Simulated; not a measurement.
# Calculated records

```
! title: TaO2 monolayer (2H): from the cell to its phonons
! method: DFT PBE, scalar-relativistic, plane waves, PAW
! program: unnamed code
! settings of one run: cutoff 420 eV, 18×18×1 k-mesh, 6×6×1 q-mesh, Methfessel-Paxton occupations, smearing width 0.15 eV
! cost: 5 runs, 9.6 min in all on 8 threads of Arm Neoverse V2, shared host (the runs of this entry)
! notes: Values taken over the cell’s volume include its vacuum. The program’s warnings: eigensolver not converged, symmetry narrowed by fft grid and vibrations at or below zero. With no gap, or one that is small against the smearing, the frequencies hang on the k mesh and the smearing, most of all near Kohn anomalies. The phonon runs are without spin polarisation, although the cell has an odd electron count. In a sheet or slab the interpolated bending branch near Γ is rough, since the rotational sum rule isn’t imposed. Spin-orbit coupling is left out, which can matter for the heavy elements here. A phonon run warned that its eigensolver left some bands unconverged in a pass. [rest of the remark cut]
! space group after relaxation (within 0.01 Å): P-6m2
! area per atom: 2.56 Å²
! electronic character: no gap on this mesh
! highest optical mode at the zone centre (no LO-TO term): 673 cm⁻¹
! lowest optical zone-centre mode: -385 cm⁻¹
! lowest mode on the q mesh (acoustic modes at Γ apart): -411 cm⁻¹
! highest frequency on the path or at a solved wavevector: 673 cm⁻¹
! imaginary modes on the 6×6×1 q mesh: yes
CELL_PARAMETERS angstrom
2.97593 0.00000 0.00000
-1.48796 2.57723 0.00000
0.00000 0.00000 28.70000
ATOMIC_POSITIONS crystal
Ta 0.33333 0.66667 0.34843
O 0.66667 0.33333 0.38959
O 0.66667 0.33333 0.30728
```

[Logs are printed without paths, hosts, clocks, repeated set-up lines and the standing remarks that a program may print on its own settings, such as how far it seeks lower states.]

[Hosts, paths, dates, database ids (printed as entryN), source tags and the programs' standing remarks are cut or masked in the printed files.]
